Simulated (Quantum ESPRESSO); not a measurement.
**W (Tungsten): phonons and their coupling to the electrons**

How strong is the electron-phonon coupling in W (Tungsten)?

Method: DFT LDA, scalar-relativistic, plane waves, PseudoDojo norm-conserving pseudopotentials, in Quantum ESPRESSO 7.5.

## (1) The structure

It takes space group Im-3m (No. 229, cubic). Conventional cell: a = 3.165 Å, b = 3.165 Å, c = 3.165 Å, α = 90.00°, β = 90.00°, γ = 90.00°. W has 8 W at 2.74 Å nearest.

## (2) A probe with smearing

Before anything dear is run, a loose run with smearing shows whether this is a metal and how far the cell is from rest.

Input file probe.in:

```
&CONTROL
  calculation = 'scf'
  prefix      = 'x'
  outdir      = './tmp'
  pseudo_dir  = './pseudo'
  tprnfor     = .true.
  tstress     = .true.
  verbosity   = 'high'
/
&SYSTEM
  ibrav       = 0
  nat         = 1
  ntyp        = 1
  ecutwfc     = 70.0
  occupations = 'smearing'
  smearing    = 'gaussian'
  degauss     = 0.01
/
&ELECTRONS
  conv_thr         = 1.0d-07
  mixing_beta      = 0.7
  electron_maxstep = 100
/
ATOMIC_SPECIES
 W     183.8400  W.upf
CELL_PARAMETERS angstrom
    -1.582345000    1.582345000    1.582345000
     1.582345000   -1.582345000    1.582345000
     1.582345000    1.582345000   -1.582345000
ATOMIC_POSITIONS crystal
 W      0.000000000   0.000000000   0.000000000
K_POINTS automatic
 8 8 8 0 0 0
```

Command:

```sh
OMP_NUM_THREADS=1 mpirun -n 4 pw.x -nk 4 -in probe.in > probe.out
```

Output:

```text
[banners, grids, parts of the stress and lines that vanish by symmetry left out]
Program PWSCF v.7.5
     Message from routine setup:
     using ibrav=0 with symmetry is DISCOURAGED, use correct ibrav instead
[...]
kinetic-energy cutoff     =      70.0000  Ry
     charge density cutoff     =     280.0000  Ry
     scf convergence threshold =      1.0E-07
[...]
Exchange-correlation= SLA  PW   NOGX NOGC
                           (   1   4   0   0   0   0   0)
[...]
48 Sym. Ops., with inversion, found
[...]
(     0          1          0      )
                  (     0          0          1      )
[...]
(  0.0000000  1.0000000 -0.0000000 )
                  ( -0.0000000 -0.0000000  1.0000000 )
[...]
(     1          0          0      )
                  (    -1         -1         -1      )
[...]
(  1.0000000 -0.0000000  0.0000000 )
                  ( -0.0000000 -1.0000000 -0.0000000 )
[...]
(    -1          0          0      )
                  (     0          0         -1      )
[...]
( -1.0000000 -0.0000000  0.0000000 )
                  (  0.0000000  1.0000000 -0.0000000 )
[...]
number of k points=    29  Gaussian smearing, width (Ry)=  0.0100
[...]
End of self-consistent calculation
[...]
the Fermi energy is    21.9451 ev
!    total energy              =    -151.84840384 Ry
[...]
convergence has been achieved in   5 iterations
[...]
atom    1 type  1   force =     0.00000000    0.00000000    0.00000000
[...]
Total force =     0.000000     Total SCF correction =     0.000000
[...]
total   stress  (Ry/bohr**3)                   (kbar)     P=      -90.99
[...]
XML data file, charge density, pseudopotentials, collected wavefunctions

   JOB DONE.
```

The job ended after 1.8 s (4 MPI ranks of Arm Neoverse V1, shared host).

Read from the output:

```yaml
volume_per_atom: 15.85 Å³
pressure: -9.099 GPa
gap_on_the_k_mesh: 0 eV
```

No gap opens on this mesh, so smearing is kept; the start stands at -9.1 GPa.

## (3) Relaxing the cell and atoms

The relaxation runs at a cutoff a fifth above that of the response, since stress converges more slowly with the basis than frequencies do. Forces and stress are brought to rest with tight thresholds.

Input file relax.in:

```
&CONTROL
  calculation   = 'vc-relax'
  prefix        = 'x'
  outdir        = './tmp'
  pseudo_dir    = './pseudo'
  tprnfor       = .true.
  tstress       = .true.
  forc_conv_thr = 2.0d-05
  etot_conv_thr = 1.0d-07
  nstep         = 40
/
&SYSTEM
  ibrav       = 0
  nat         = 1
  ntyp        = 1
  ecutwfc     = 84
  occupations = 'smearing'
  smearing    = 'mv'
  degauss     = 0.02
/
&ELECTRONS
  conv_thr         = 1.0d-11
  mixing_beta      = 0.7
  electron_maxstep = 100
/
&IONS
/
&CELL
  press_conv_thr = 0.2
/
ATOMIC_SPECIES
 W     183.8400  W.upf
CELL_PARAMETERS angstrom
    -1.582345000    1.582345000    1.582345000
     1.582345000   -1.582345000    1.582345000
     1.582345000    1.582345000   -1.582345000
ATOMIC_POSITIONS crystal
 W      0.000000000   0.000000000   0.000000000
K_POINTS automatic
 16 16 16 0 0 0
```

Command:

```sh
OMP_NUM_THREADS=1 mpirun -n 4 pw.x -nk 4 -in relax.in > relax.out
```

Output:

```text
[banners, grids, parts of the stress and lines that vanish by symmetry left out]
[banner, memory and clock lines left out]
Program PWSCF v.7.5

[...]
kinetic-energy cutoff     =      84.0000  Ry
     charge density cutoff     =     336.0000  Ry
     scf convergence threshold =      1.0E-11
[...]
energy convergence thresh.=      1.0E-07
     force convergence thresh. =      2.0E-05
     press convergence thresh. =      2.0E-01
     Exchange-correlation= SLA  PW   NOGX NOGC
                           (   1   4   0   0   0   0   0)
[...]
48 Sym. Ops., with inversion, found
[...]
number of k points=   145  Marzari-Vanderbilt smearing, width (Ry)=  0.0200
[...]
End of self-consistent calculation
[...]
the Fermi energy is    22.1975 ev
!    total energy              =    -151.84904497 Ry
[...]
convergence has been achieved in   8 iterations
[...]
atom    1 type  1   force =     0.00000000    0.00000000    0.00000000
     Total force =     0.000000     Total SCF correction =     0.000000
[...]
total   stress  (Ry/bohr**3)                   (kbar)     P=      -99.19
[...]
number of bfgs steps    =   0
[...]
CELL_PARAMETERS (angstrom)
[...]
ATOMIC_POSITIONS (crystal)
W                0.0000000000        0.0000000000        0.0000000000
[...]
New effective cutoffs (rho, wfc):  347.17   86.90
[...]
End of self-consistent calculation
[...]
the Fermi energy is    23.5235 ev
!    total energy              =    -151.84970814 Ry
[...]
convergence has been achieved in   7 iterations
[...]
atom    1 type  1   force =     0.00000000    0.00000000    0.00000000
     Total force =     0.000000     Total SCF correction =     0.000000
[...]
total   stress  (Ry/bohr**3)                   (kbar)     P=       70.09
[...]
number of bfgs steps    =   1
[...]
CELL_PARAMETERS (angstrom)
[...]
ATOMIC_POSITIONS (crystal)
W                0.0000000000        0.0000000000        0.0000000000
[...]
New effective cutoffs (rho, wfc):  342.39   85.70
[...]
End of self-consistent calculation
[...]
the Fermi energy is    22.9756 ev
!    total energy              =    -151.85018249 Ry
[...]
convergence has been achieved in   7 iterations
[...]
atom    1 type  1   force =     0.00000000    0.00000000    0.00000000
     Total force =     0.000000     Total SCF correction =     0.000000
[...]
total   stress  (Ry/bohr**3)                   (kbar)     P=       -3.44
[...]
number of bfgs steps    =   2
[...]
CELL_PARAMETERS (angstrom)
[...]
ATOMIC_POSITIONS (crystal)
W                0.0000000000        0.0000000000        0.0000000000
[...]
New effective cutoffs (rho, wfc):  342.61   85.76
[...]
End of self-consistent calculation
[...]
the Fermi energy is    23.0013 ev
!    total energy              =    -151.85018372 Ry
[...]
convergence has been achieved in   5 iterations
[...]
atom    1 type  1   force =     0.00000000    0.00000000    0.00000000
     Total force =     0.000000     Total SCF correction =     0.000000
[...]
total   stress  (Ry/bohr**3)                   (kbar)     P=       -0.11
[...]
number of bfgs steps    =   3
[...]
small trust_radius: resetting bfgs history
[...]
CELL_PARAMETERS (angstrom)
[...]
ATOMIC_POSITIONS (crystal)
W                0.0000000000        0.0000000000        0.0000000000
[...]
New effective cutoffs (rho, wfc):  342.62   85.76
[...]
End of self-consistent calculation
[...]
the Fermi energy is    23.0027 ev
!    total energy              =    -151.85018372 Ry
[...]
convergence has been achieved in   4 iterations
[...]
atom    1 type  1   force =     0.00000000    0.00000000    0.00000000
     Total force =     0.000000     Total SCF correction =     0.000000
[...]
total   stress  (Ry/bohr**3)                   (kbar)     P=        0.08
[...]
bfgs converged in   5 scf cycles and   4 bfgs steps
[...]
End of BFGS Geometry Optimization
     Final enthalpy           =    -151.8501837233 Ry
     File ./tmp/x.bfgs deleted, as requested
[...]
CELL_PARAMETERS (angstrom)
[...]
ATOMIC_POSITIONS (crystal)
W                0.0000000000        0.0000000000        0.0000000000
[...]
Final scf calculation at the relaxed structure.
[...]
kinetic-energy cutoff     =      84.0000  Ry
     charge density cutoff     =     336.0000  Ry
     scf convergence threshold =      1.0E-13
[...]
press convergence thresh. =      2.0E-01
     Exchange-correlation= SLA  PW   NOGX NOGC
                           (   1   4   0   0   0   0   0)
[...]
48 Sym. Ops., with inversion, found
[...]
number of k points=   145  Marzari-Vanderbilt smearing, width (Ry)=  0.0200
[...]
c_bands:  1 eigenvalues not converged
     c_bands:  1 eigenvalues not converged
     c_bands:  1 eigenvalues not converged
[...]
End of self-consistent calculation
[...]
the Fermi energy is    23.0027 ev
!    total energy              =    -151.85017676 Ry
[...]
convergence has been achieved in   8 iterations
[...]
atom    1 type  1   force =     0.00000000    0.00000000    0.00000000
     Total force =     0.000000     Total SCF correction =     0.000000
[...]
total   stress  (Ry/bohr**3)                   (kbar)     P=       -0.02
[...]
XML data file, charge density, pseudopotentials, collected wavefunctions
```

The job ended after 34 s (4 MPI ranks; 2.3 min of CPU time).

The steps of the relaxation:

| step | energy less that of the first step (eV) | largest force (eV/Å) | pressure (GPa) | volume (Å³) |
| --- | --- | --- | --- | --- |
| 1 | 0.0000 | 0.0000 | -9.92 | 15.85 |
| 2 | -0.0090 | 0.0000 | 7.01 | 15.06 |
| 3 | -0.0155 | 0.0000 | -0.34 | 15.38 |
| 4 | -0.0155 | 0.0000 | -0.01 | 15.36 |
| 5 | -0.0155 | 0.0000 | 0.01 | 15.36 |
| 6 | -0.0154 | 0.0000 | 0.00 | 15.36 |

| conventional cell, symmetrised | before | after | change |
| --- | --- | --- | --- |
| a (Å) | 3.165 | 3.132 | -1.0 % |
| b (Å) | 3.165 | 3.132 | -1.0 % |
| c (Å) | 3.165 | 3.132 | -1.0 % |
| volume (Å³/atom) | 15.85 | 15.36 | -3.1 % |

Final coordinates:

```cif
data_structure
_symmetry_space_group_name_H-M 'P 1'
_symmetry_Int_Tables_number 1
_cell_length_a 2.7123
_cell_length_b 2.7123
_cell_length_c 2.7123
_cell_angle_alpha 109.471
_cell_angle_beta 109.471
_cell_angle_gamma 109.471
_cell_volume 15.36
loop_
_atom_site_label
_atom_site_type_symbol
_atom_site_fract_x
_atom_site_fract_y
_atom_site_fract_z
_atom_site_occupancy
W1 W 0.00000 0.00000 0.00000 1
```

The last row of the table of steps is pw.x's closing run on a basis chosen anew for the final cell, so its energy can jump.

This step gave:

| Property | Result |
| --- | --- |
| volume per atom | 15.36 Å³ |
| pressure | -0.002 GPa |

The volume changes by -3.1 % from the cell with which this run began.

## (4) Ground state

Perturbation theory inherits every error of the wavefunctions, so the threshold is set near the limit of the arithmetic. Smearing stays on, as the first look found no gap above 0.3 eV.

Input file scf.in:

```
&CONTROL
  calculation = 'scf'
  prefix      = 'x'
  outdir      = './tmp'
  pseudo_dir  = './pseudo'
  tprnfor     = .true.
  tstress     = .true.
/
&SYSTEM
  ibrav       = 0
  nat         = 1
  ntyp        = 1
  ecutwfc     = 70.0
  occupations = 'smearing'
  smearing    = 'mv'
  degauss     = 0.02
/
&ELECTRONS
  conv_thr         = 1.0d-12
  mixing_beta      = 0.7
  electron_maxstep = 100
/
ATOMIC_SPECIES
 W     183.8400  W.upf
CELL_PARAMETERS angstrom
    -1.565955298    1.565955298    1.565955298
     1.565955298   -1.565955298    1.565955298
     1.565955298    1.565955298   -1.565955298
ATOMIC_POSITIONS crystal
 W      0.000000000   0.000000000   0.000000000
K_POINTS automatic
 16 16 16 0 0 0
```

Command:

```sh
OMP_NUM_THREADS=1 mpirun -n 4 pw.x -nk 4 -in scf.in > scf.out
```

Output:

```text
[banners, grids, parts of the stress and lines that vanish by symmetry left out]
[banner, memory and clock lines left out]
Program PWSCF v.7.5

[...]
kinetic-energy cutoff     =      70.0000  Ry
     charge density cutoff     =     280.0000  Ry
     scf convergence threshold =      1.0E-12
[...]
Exchange-correlation= SLA  PW   NOGX NOGC
                           (   1   4   0   0   0   0   0)
[...]
48 Sym. Ops., with inversion, found
[...]
number of k points=   145  Marzari-Vanderbilt smearing, width (Ry)=  0.0200
[...]
End of self-consistent calculation
[...]
the Fermi energy is    23.0036 ev
!    total energy              =    -151.85000500 Ry
[...]
convergence has been achieved in   8 iterations
[...]
atom    1 type  1   force =     0.00000000    0.00000000    0.00000000
     Total force =     0.000000     Total SCF correction =     0.000000
[...]
total   stress  (Ry/bohr**3)                   (kbar)     P=       -0.11
[...]
XML data file, charge density, pseudopotentials, collected wavefunctions
```

Elapsed: 7.7 s, on 4 MPI ranks; 30 s of CPU time.

Read from the output:

* pressure: -0.01100 GPa

The cell stands at -0.011 GPa, close enough for phonons.

## (5) Levels on a dense mesh

The coupling is a sum over pairs of states at the Fermi level and needs a much denser mesh than the density does.

scf_fit.in, as its differences from scf.in of step 4:

```diff
@@ -16,5 +16,6 @@
   degauss     = 0.02
+  la2F        = .true.
 /
 &ELECTRONS
-  conv_thr         = 1.0d-12
+  conv_thr         = 1.0d-10
   mixing_beta      = 0.7
@@ -31,2 +32,2 @@
 K_POINTS automatic
- 16 16 16 0 0 0
+ 32 32 32 0 0 0
```

Command:

```sh
OMP_NUM_THREADS=1 mpirun -n 4 pw.x -nk 4 -in scf_fit.in > scf_fit.out
```

Output:

```text
[banners, grids, parts of the stress and lines that vanish by symmetry left out]
[banner, memory and clock lines left out]
Program PWSCF v.7.5

[...]
kinetic-energy cutoff     =      70.0000  Ry
     charge density cutoff     =     280.0000  Ry
     scf convergence threshold =      1.0E-10
[...]
Exchange-correlation= SLA  PW   NOGX NOGC
                           (   1   4   0   0   0   0   0)
[...]
48 Sym. Ops., with inversion, found
[...]
number of k points=   897  Marzari-Vanderbilt smearing, width (Ry)=  0.0200
[...]
End of self-consistent calculation
[...]
the Fermi energy is    23.0250 ev
!    total energy              =    -151.84959657 Ry
[...]
convergence has been achieved in   7 iterations
[...]
atom    1 type  1   force =     0.00000000    0.00000000    0.00000000
     Total force =     0.000000     Total SCF correction =     0.000000
[...]
total   stress  (Ry/bohr**3)                   (kbar)     P=        0.92
[...]
XML data file, charge density, pseudopotentials, collected wavefunctions
```

It took 38 s on 4 MPI ranks; 2.6 min of CPU time.

Read from the output:

- pressure: 0.09200 GPa

## (6) Self-consistent run for the response

The run on the dense mesh left its levels for the electron-phonon sums; ph.x needs the ground state on the coarse mesh, so pw.x runs once more in the same folder.

scf.in is that of step 4.

Command:

```sh
OMP_NUM_THREADS=1 mpirun -n 4 pw.x -nk 4 -in scf.in > scf.out
```

Output:

```text
[banners, grids, parts of the stress and lines that vanish by symmetry left out]
[banner, memory and clock lines left out]
Program PWSCF v.7.5

[...]
kinetic-energy cutoff     =      70.0000  Ry
     charge density cutoff     =     280.0000  Ry
     scf convergence threshold =      1.0E-12
[...]
Exchange-correlation= SLA  PW   NOGX NOGC
                           (   1   4   0   0   0   0   0)
[...]
48 Sym. Ops., with inversion, found
[...]
number of k points=   145  Marzari-Vanderbilt smearing, width (Ry)=  0.0200
[...]
End of self-consistent calculation
[...]
the Fermi energy is    23.0036 ev
!    total energy              =    -151.85000500 Ry
[...]
convergence has been achieved in   8 iterations
[...]
atom    1 type  1   force =     0.00000000    0.00000000    0.00000000
     Total force =     0.000000     Total SCF correction =     0.000000
[...]
total   stress  (Ry/bohr**3)                   (kbar)     P=       -0.11
[...]
XML data file, charge density, pseudopotentials, collected wavefunctions
```

Run time: 7.8 s. Hardware: 4 MPI ranks.

Numbers from this step:

```
pressure : -0.01100 GPa
```

(Part 1 of 3 ends here.)

[Host names and launcher messages were left out of these logs when they were recorded.]

[Logs are printed without paths, hosts, clocks, repeated set-up lines and the standing remarks that a program may print on its own settings, such as how far it seeks lower states.]

[Hosts, paths, dates, database ids (printed as entryN), source tags and the programs' standing remarks are cut or masked in the printed files.]
